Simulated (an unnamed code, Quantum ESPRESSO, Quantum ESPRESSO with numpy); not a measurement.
# CdH2 (invented, CdI2 type): band edges in two programs, part 2 of 4

Wanted: the same band-edge quantities of CdH2 (invented, CdI2 type) from two programs at one cell.

Quantum ESPRESSO 7.5 and the unnamed code; DFT PBE, scalar-relativistic, plane waves, SG15 norm-conserving pseudopotentials (the session's first sound run).

So far. Step 2 (Ground state, Quantum ESPRESSO): At this level the gap is 1.63 eV on the k-mesh of the self-consistent run, which can miss the band edges.

## Step 3: Bands over the whole zone, Quantum ESPRESSO

A mesh of 18×18×8 points at fixed density shows where the extrema lie and feeds the interpolation.

nscf.in reads:

```
 &control
  verbosity = 'high'
    calculation='nscf',
    prefix='x',
    outdir='./tmp',
    pseudo_dir='./pseudo',
 /
 &system
  nbnd = 20
    ibrav=0,
    nat=3,
    ntyp=2,
    ecutwfc=60.0,
    occupations='fixed',
 /
 &electrons
  diago_full_acc = .true.
  diago_thr_init = 1.0d-9
    conv_thr=1.0d-12,
    mixing_beta=0.7,
    electron_maxstep=100,
 /
ATOMIC_SPECIES
 Cd    112.4140  Cd.upf
 H       1.0080  H.upf
CELL_PARAMETERS angstrom
     3.169670941    0.000000000    0.000000000
    -1.584835470    2.745015557    0.000000000
     0.000000000    0.000000000    5.156278578
ATOMIC_POSITIONS crystal
 Cd     0.000000000   0.000000000   0.000000000
 H      0.333333333   0.666666667   0.197676118
 H      0.666666667   0.333333333   0.802323882
K_POINTS automatic
 18 18 8 0 0 0
```

On the command line:

```console
OMP_NUM_THREADS=1 mpirun -n 4 pw.x -nk 4 -in nscf.in > nscf.out
```

The log of the run:

```text
[banner, memory and clock lines left out]
Program PWSCF v.7.5

     Atomic positions and unit cell read from directory:
     ./tmp/x.save/

     Message from routine setup:
     using ibrav=0 with symmetry is DISCOURAGED, use correct ibrav instead

     G-vector sticks info

     bravais-lattice index     =            0
     lattice parameter (alat)  =       5.9898  a.u.
     unit-cell volume          =     302.7554 (a.u.)^3
     number of atoms/cell      =            3
     number of atomic types    =            2
     number of electrons       =        22.00
     number of Kohn-Sham states=           20
     kinetic-energy cutoff     =      60.0000  Ry
     charge density cutoff     =     240.0000  Ry
     Exchange-correlation= PBE
                           (   1   4   3   4   0   0   0)

     celldm(1)=   5.989810  celldm(2)=   0.000000  celldm(3)=   0.000000
     celldm(4)=   0.000000  celldm(5)=   0.000000  celldm(6)=   0.000000

     crystal axes: (cart. coord. in units of alat)
               a(1) = (   1.000000   0.000000   0.000000 )
               a(2) = (  -0.500000   0.866025   0.000000 )
               a(3) = (   0.000000   0.000000   1.626755 )

     reciprocal axes: (cart. coord. in units 2 pi/alat)
               b(1) = (  1.000000  0.577350 -0.000000 )
               b(2) = (  0.000000  1.154701  0.000000 )
               b(3) = (  0.000000 -0.000000  0.614721 )

     PseudoPot. # 1 for Cd read from file:
     ./pseudo/Cd.upf
     Pseudo is Norm-conserving, Zval = 20.0
     Using radial grid of  602 points,  6 beta functions with:
                l(1) =   0
                l(2) =   0
                l(3) =   1
                l(4) =   1
                l(5) =   2
                l(6) =   2

     PseudoPot. # 2 for H  read from file:
     ./pseudo/H.upf
     Pseudo is Norm-conserving, Zval =  1.0
     Using radial grid of  602 points,  2 beta functions with:
                l(1) =   0
                l(2) =   0

     atomic species   valence    mass     pseudopotential
     Cd               20.00   112.41400     Cd( 1.00)
     H                 1.00     1.00800     H ( 1.00)

     12 Sym. Ops., with inversion, found

   Cartesian axes

     site n.     atom                  positions (alat units)
         1        Cd     tau(   1) = (   0.0000000   0.0000000   0.0000000  )
         2        H      tau(   2) = (  -0.0000000   0.5773503   0.3215706  )
         3        H      tau(   3) = (   0.5000000   0.2886751   1.3051845  )

   Crystallographic axes

     site n.     atom                  positions (cryst. coord.)
         1        Cd     tau(   1) = (  0.0000000  0.0000000  0.0000000  )
         2        H      tau(   2) = (  0.3333333  0.6666667  0.1976761  )
         3        H      tau(   3) = (  0.6666667  0.3333333  0.8023239  )

     number of k points=   266
                       cart. coord. in units 2pi/alat
        k(    1) = (   0.0000000   0.0000000   0.0000000), wk =   0.0007716
        k(    2) = (   0.0000000   0.0000000   0.0768401), wk =   0.0015432
        k(    3) = (   0.0000000   0.0000000   0.1536802), wk =   0.0015432
        k(    4) = (   0.0000000   0.0000000   0.2305202), wk =   0.0015432
        k(    5) = (   0.0000000   0.0000000  -0.3073603), wk =   0.0007716
        k(    6) = (   0.0000000   0.0641500   0.0000000), wk =   0.0046296
        [...]

                       cryst. coord.
        k(    1) = (   0.0000000   0.0000000   0.0000000), wk =   0.0007716
        k(    2) = (   0.0000000   0.0000000   0.1250000), wk =   0.0015432
        k(    3) = (   0.0000000   0.0000000   0.2500000), wk =   0.0015432
        k(    4) = (   0.0000000   0.0000000   0.3750000), wk =   0.0015432
        k(    5) = (   0.0000000   0.0000000  -0.5000000), wk =   0.0007716
        k(    6) = (   0.0000000   0.0555556   0.0000000), wk =   0.0046296
        [...]

     Dense  grid:    19027 G-vectors     FFT dimensions: (  30,  30,  50)

     The potential is recalculated from file :
     ./tmp/x.save/charge-density

     Starting wfcs are random

     Band Structure Calculation
     Davidson diagonalization with overlap

     Computing kpt #:     1  of    67 on this pool

     Computing kpt #:     2  of    67 on this pool

     Computing kpt #:     3  of    67 on this pool

     Computing kpt #:     4  of    67 on this pool

     Computing kpt #:     5  of    67 on this pool

     Computing kpt #:     6  of    67 on this pool

     Computing kpt #:     7  of    67 on this pool

     Computing kpt #:     8  of    67 on this pool

     Computing kpt #:     9  of    67 on this pool

     Computing kpt #:    10  of    67 on this pool

     Computing kpt #:    11  of    67 on this pool

     Computing kpt #:    12  of    67 on this pool

     Computing kpt #:    13  of    67 on this pool

     Computing kpt #:    14  of    67 on this pool

     Computing kpt #:    15  of    67 on this pool

     Computing kpt #:    16  of    67 on this pool

[...]
Computing kpt #:    60  of    67 on this pool

     Computing kpt #:    61  of    67 on this pool

     Computing kpt #:    62  of    67 on this pool

     Computing kpt #:    63  of    67 on this pool

     Computing kpt #:    64  of    67 on this pool

     Computing kpt #:    65  of    67 on this pool

     Computing kpt #:    66  of    67 on this pool

     Computing kpt #:    67  of    67 on this pool

     ethr =  1.00E-09,  avg # of iterations = 27.7

     End of band structure calculation

          k = 0.0000 0.0000 0.0000 (  2359 PWs)   bands (ev):

   -96.3789 -57.4162 -57.4162 -57.4148  -3.2449  -2.4769  -2.4769  -1.9727
    -1.9727  -1.5057   2.8196   9.9561  15.1299  15.9687  19.8027  19.8027
    22.0879  22.0879  23.6225  24.9131

          k = 0.0000 0.0000 0.0768 (  2382 PWs)   bands (ev):

   -96.3789 -57.4162 -57.4162 -57.4148  -3.2414  -2.4768  -2.4768  -1.9728
    -1.9728  -1.4774   2.6991  10.2197  15.0315  16.0421  19.8354  19.8354
    22.1327  22.1327  22.4416  24.5059

          k = 0.0000 0.0000 0.1537 (  2394 PWs)   bands (ev):

   -96.3789 -57.4162 -57.4162 -57.4148  -3.2333  -2.4768  -2.4768  -1.9732
    -1.9732  -1.4043   2.4204  10.9114  14.7292  16.2794  19.9175  19.9175
    20.6948  22.2591  22.2591  24.1009

          k = 0.0000 0.0000 0.2305 (  2412 PWs)   bands (ev):

   -96.3789 -57.4162 -57.4162 -57.4148  -3.2254  -2.4767  -2.4767  -1.9735
    -1.9735  -1.3235   2.1529  11.7782  14.2499  16.6904  19.2039  20.0043
    20.0043  22.4283  22.4283  23.8091

     [... levels at further points cut ...]
          k =-0.2778 0.5453-0.2305 (  2357 PWs)   bands (ev):

   -96.3772 -57.4349 -57.4305 -57.4120  -2.8834  -2.5895  -2.3783  -2.2049
    -1.9845   3.4478   4.6221   7.3500  10.4186  11.2969  12.1355  17.9935
    19.0396  20.9589  21.7538  22.8490

     highest occupied, lowest unoccupied level (ev):     5.2578    6.8923

     XML data file, pseudopotentials, collected wavefunctions
```

Hardware: 4 MPI ranks of Arm Neoverse V1, shared host.

This step gave:

- gap on the band mesh: 1.635 eV

## Step 4: Effective masses, Quantum ESPRESSO

Central differences along 13 directions give the curvature at each extremum. Two step lengths are used, which the caption names.

bands.in, as its differences from nscf.in of step 3:

```diff
@@ -2,3 +2,3 @@
   verbosity = 'high'
-    calculation='nscf',
+    calculation='bands',
     prefix='x',
@@ -33,3 +33,12 @@
  H      0.666666667   0.333333333   0.802323882
-K_POINTS automatic
- 18 18 8 0 0 0
+K_POINTS crystal
+ 106
+   0.333333333  0.333333333  0.000000000 1
+   0.353512085  0.323243957  0.000000000 1
+   0.333333333  0.350808645  0.000000000 1
+   0.333333333  0.333333333  0.032825889 1
+   0.347601866  0.338555979  0.000000000 1
+   0.347601866  0.313842156  0.000000000 1
+   0.347601866  0.326199067  0.023211409 1
+   0.347601866  0.326199067 -0.023211409 1
+      [... 98 more points cut here ...]
```

On the command line:

```console
OMP_NUM_THREADS=1 mpirun -n 4 pw.x -nk 4 -in bands.in > bands.out
```

The log of the run:

```text
[banner, memory and clock lines left out]
Program PWSCF v.7.5

     Atomic positions and unit cell read from directory:
     ./tmp/x.save/

     Message from routine setup:
     using ibrav=0 with symmetry is DISCOURAGED, use correct ibrav instead

     G-vector sticks info

     bravais-lattice index     =            0
     lattice parameter (alat)  =       5.9898  a.u.
     unit-cell volume          =     302.7554 (a.u.)^3
     number of atoms/cell      =            3
     number of atomic types    =            2
     number of electrons       =        22.00
     number of Kohn-Sham states=           20
     kinetic-energy cutoff     =      60.0000  Ry
     charge density cutoff     =     240.0000  Ry
     Exchange-correlation= PBE
                           (   1   4   3   4   0   0   0)

     celldm(1)=   5.989810  celldm(2)=   0.000000  celldm(3)=   0.000000
     celldm(4)=   0.000000  celldm(5)=   0.000000  celldm(6)=   0.000000

     crystal axes: (cart. coord. in units of alat)
               a(1) = (   1.000000   0.000000   0.000000 )
               a(2) = (  -0.500000   0.866025   0.000000 )
               a(3) = (   0.000000   0.000000   1.626755 )

     reciprocal axes: (cart. coord. in units 2 pi/alat)
               b(1) = (  1.000000  0.577350 -0.000000 )
               b(2) = (  0.000000  1.154701  0.000000 )
               b(3) = (  0.000000 -0.000000  0.614721 )

     PseudoPot. # 1 for Cd read from file:
     ./pseudo/Cd.upf
     Pseudo is Norm-conserving, Zval = 20.0
     Using radial grid of  602 points,  6 beta functions with:
                l(1) =   0
                l(2) =   0
                l(3) =   1
                l(4) =   1
                l(5) =   2
                l(6) =   2

     PseudoPot. # 2 for H  read from file:
     ./pseudo/H.upf
     Pseudo is Norm-conserving, Zval =  1.0
     Using radial grid of  602 points,  2 beta functions with:
                l(1) =   0
                l(2) =   0

     atomic species   valence    mass     pseudopotential
     Cd               20.00   112.41400     Cd( 1.00)
     H                 1.00     1.00800     H ( 1.00)

     12 Sym. Ops., with inversion, found

   Cartesian axes

     site n.     atom                  positions (alat units)
         1        Cd     tau(   1) = (   0.0000000   0.0000000   0.0000000  )
         2        H      tau(   2) = (  -0.0000000   0.5773503   0.3215706  )
         3        H      tau(   3) = (   0.5000000   0.2886751   1.3051845  )

   Crystallographic axes

     site n.     atom                  positions (cryst. coord.)
         1        Cd     tau(   1) = (  0.0000000  0.0000000  0.0000000  )
         2        H      tau(   2) = (  0.3333333  0.6666667  0.1976761  )
         3        H      tau(   3) = (  0.6666667  0.3333333  0.8023239  )

     number of k points=   106
                       cart. coord. in units 2pi/alat
        k(    1) = (   0.3333333   0.5773503   0.0000000), wk =   0.0188679
        k(    2) = (   0.3535121   0.5773503   0.0000000), wk =   0.0188679
        k(    3) = (   0.3333333   0.5975290   0.0000000), wk =   0.0188679
        k(    4) = (   0.3333333   0.5773503   0.0201788), wk =   0.0188679
        k(    5) = (   0.3476019   0.5916188   0.0000000), wk =   0.0188679
        k(    6) = (   0.3476019   0.5630817   0.0000000), wk =   0.0188679
        [...]

                       cryst. coord.
        k(    1) = (   0.3333333   0.3333333   0.0000000), wk =   0.0188679
        k(    2) = (   0.3535121   0.3232440   0.0000000), wk =   0.0188679
        k(    3) = (   0.3333333   0.3508086   0.0000000), wk =   0.0188679
        k(    4) = (   0.3333333   0.3333333   0.0328259), wk =   0.0188679
        k(    5) = (   0.3476019   0.3385560   0.0000000), wk =   0.0188679
        k(    6) = (   0.3476019   0.3138422   0.0000000), wk =   0.0188679
        [...]

     Dense  grid:    19027 G-vectors     FFT dimensions: (  30,  30,  50)

     The potential is recalculated from file :
     ./tmp/x.save/charge-density

     Starting wfcs are random

     Band Structure Calculation
     Davidson diagonalization with overlap

     Computing kpt #:     1  of    27 on this pool

     Computing kpt #:     2  of    27 on this pool

     Computing kpt #:     3  of    27 on this pool

     Computing kpt #:     4  of    27 on this pool

     Computing kpt #:     5  of    27 on this pool

     Computing kpt #:     6  of    27 on this pool

     Computing kpt #:     7  of    27 on this pool

     Computing kpt #:     8  of    27 on this pool

     Computing kpt #:     9  of    27 on this pool

     Computing kpt #:    10  of    27 on this pool

     Computing kpt #:    11  of    27 on this pool

     Computing kpt #:    12  of    27 on this pool

     Computing kpt #:    13  of    27 on this pool

     Computing kpt #:    14  of    27 on this pool

     Computing kpt #:    15  of    27 on this pool

     Computing kpt #:    16  of    27 on this pool

[...]
Computing kpt #:    20  of    27 on this pool

     Computing kpt #:    21  of    27 on this pool

     Computing kpt #:    22  of    27 on this pool

     Computing kpt #:    23  of    27 on this pool

     Computing kpt #:    24  of    27 on this pool

     Computing kpt #:    25  of    27 on this pool

     Computing kpt #:    26  of    27 on this pool

     Computing kpt #:    27  of    27 on this pool

     ethr =  1.00E-09,  avg # of iterations = 26.9

     End of band structure calculation

          k = 0.3333 0.5774 0.0000 (  2400 PWs)   bands (ev):

   -96.3772 -57.4329 -57.4329 -57.4120  -2.7369  -2.7369  -2.2873  -2.2873
    -2.0077   4.0577   4.0577   6.8923  12.0436  12.0436  12.5944  15.9233
    15.9233  17.3174  25.8183  25.8183

          k = 0.3535 0.5774 0.0000 (  2396 PWs)   bands (ev):

   -96.3772 -57.4336 -57.4322 -57.4120  -2.7814  -2.6916  -2.3141  -2.2612
    -2.0063   3.8409   4.2533   6.9186  11.8955  12.1011  12.7048  15.6908
    16.1314  17.3638  25.5569  25.9561

          k = 0.3333 0.5975 0.0000 (  2394 PWs)   bands (ev):

   -96.3772 -57.4336 -57.4322 -57.4120  -2.7830  -2.6901  -2.3153  -2.2598
    -2.0065   3.8497   4.2438   6.9193  11.9219  12.0672  12.7122  15.7103
    16.1054  17.3704  25.5186  25.9918

          k = 0.3333 0.5774 0.0202 (  2394 PWs)   bands (ev):

   -96.3772 -57.4329 -57.4329 -57.4120  -2.7370  -2.7370  -2.2874  -2.2874
    -2.0076   4.0587   4.0587   6.8949  12.0288  12.0288  12.5723  15.9523
    15.9523  17.3549  25.7908  25.7908

     [... levels at further points cut ...]
          k = 0.2596 0.3859-0.0233 (  2373 PWs)   bands (ev):

   -96.3775 -57.4350 -57.4252 -57.4125  -2.9862  -2.4721  -2.4156  -2.1759
    -1.9097   1.2575   5.2599   8.6947  10.6959  12.4581  14.0020  15.3997
    18.4008  19.6290  22.3384  24.9822

     XML data file, pseudopotentials, collected wavefunctions
```

Hardware: 4 MPI ranks.

Numbers from this step:

```yaml
gap: 1.601 eV
least_direct_gap_at_the_extrema: 2.835 eV
```

Principal masses from central differences at 0.008 and 0.03 1/Å; none where several bands meet, where no mass tensor could be fitted or where the gap at the point is too small for a parabola; 0.04 and 0.08 1/Å away from Γ, extrapolated to zero step, since the plane-wave count jumps with k. Band extrema:

```csv
band,point,k1,k2,k3,valleys in the zone,degeneracy,E - E_VBM (eV),direct gap there (eV),m1 (m_e),m2 (m_e),m3 (m_e),DOS mass of one valley (m_e),conductivity mass (m_e),non-parabolicity (1/eV)
conduction,K,0.3333,0.3333,0,2,1,1.601,2.835,0.224,0.224,2.37,0.493,0.321,-
valence,Γ-K 0.71,0.2363,0.2363,0,6,1,0,3.29,0.353,0.651,2.18,0.794,0.621,-
```

Cartesian directions of the cell. Directional masses, by row:

```csv
band,point,branch from the edge,offset from the edge (eV),m along 100 (m_e),m along 010 (m_e),m along 001 (m_e),m along 110 (m_e),m along 101 (m_e),m along 011 (m_e),m along 111 (m_e)
conduction,K,1,0,0.224,0.224,2.38,0.224,0.41,0.41,0.321
valence,Γ-K 0.71,1,0,0.544,0.4,2.05,0.365,0.991,0.63,0.513
```

The refined gap is 1.601 eV, 33 meV under the value on the ground-state mesh, which misses an extremum.

## Step 5: Transport from the interpolated bands, Quantum ESPRESSO

Boltzmann transport with one relaxation time: doping only moves the chemical potential, and τ drops out of the Seebeck and Hall coefficients.

This step: DFT PBE, scalar-relativistic, plane waves, SG15 norm-conserving pseudopotentials (Quantum ESPRESSO with numpy post-processing).

Numbers from this step:

| Item | Value |
| --- | --- |
| hole density-of-states mass at 300 K | 2.76 m_e, all valleys |
| electron density-of-states mass at 300 K | 0.793 m_e, all valleys; rough where light |
| gap used | 1.601 eV |

Mean of the diagonal. Table of Seebeck coefficient by n-type doping:

```csv
n-type doping (cm^-3),300 K (μV/K),600 K (μV/K),900 K (μV/K)
1.0e17,-662,-752,-791
1.0e18,-464,-554,-605
3.0e18,-370,-460,-511
1.0e19,-269,-357,-408
3.0e19,-,-265,-315
1.0e20,-,-171,-216
3.0e20,-53.7,-98.5,-133
1.0e21,-17.9,-36,-54.5
```

Mean of the diagonal. The Seebeck coefficient by p-type doping:

```csv
p-type doping (cm^-3),300 K (μV/K),600 K (μV/K),900 K (μV/K)
1.0e17,825,926,956
1.0e18,626,728,788
3.0e18,532,633,693
1.0e19,429,529,590
3.0e19,336,435,495
1.0e20,237,334,393
3.0e20,155,244,301
1.0e21,87.2,158,206
```

Settings: bands on 18×18×8 points, 1515 star functions (5 a point), sums on 90×90×48; no shift of the gap.

## Step 6: Deformation potentials, Quantum ESPRESSO

Levels of different cells share no zero. Differences between bands need none; single edges are taken against the potential at the nuclei and a deep semicore band.

Numbers from this step:

```
modulus for uniform scaling (Voigt)     : 24.9 GPa
conduction volume potential             : -3.585 eV, from the deepest semicore band
valence volume potential                : -1.323 eV, from the deepest semicore band
longitudinal constants                  : 67.1, 67.1, 2 GPa, along x, y and z of the run's Cartesian frame, ions relaxed
effective acoustic potentials           : 4.27, 2.13 eV, electrons and holes, as the scattering model takes them: the volume part, with a shear part where a uniaxial potential or b and d were obtained; below cubic symmetry the r.m.s. over the strain directions that were run, each counted once
bulk modulus                            : 1.9 GPa
volume deformation potential of the gap : -2.263 eV, dE_gap/dlnV
```

Central differences at +-0.01; hydro per unit volume strain; mean over a degenerate set; potential at the nuclei: smooth potential under a Gaussian of 0.2 Å, mean over atoms; neither reference gives absolute potentials. Deformation, by row:

```csv
strain,band,point,kx (Å⁻¹),ky (Å⁻¹),kz (Å⁻¹),"dE/d(strain), from the electrostatic potential at the nuclei (eV)",the same from the deepest semicore band (eV),lowest branch less the mean (eV),highest branch less the mean (eV)
hydro,conduction,K,0.661,1.144,0,-3.755,-3.585,-,-
hydro,valence,Γ-K 0.71,-0.937,0,0,-1.492,-1.323,-,-
xx,conduction,K,0.661,1.144,0,-6.182,-5.941,-,-
xx,valence,Γ-K 0.71,-0.937,0,0,-5.245,-5.004,-,-
xx,valence,Γ-K 0.71,-0.468,-0.811,0,-0.085,0.156,-,-
zz,conduction,K,0.661,1.144,0,1.1,1.116,-,-
zz,valence,Γ-K 0.71,-0.937,0,0,-0.861,-0.845,-,-
```

One per cent more volume, by uniform scaling, moves the gap of 1.60 eV by -23 meV.

[end of part 2 of 4]

[Launcher and loader lines and one remark on files are left out of these logs.]

[Logs are printed without paths, hosts, clocks, repeated set-up lines and the standing remarks that a program may print on its own settings, such as how far it seeks lower states.]

[Hosts, paths, dates, database ids (printed as entryN), source tags and the programs' standing remarks are cut or masked in the printed files.]
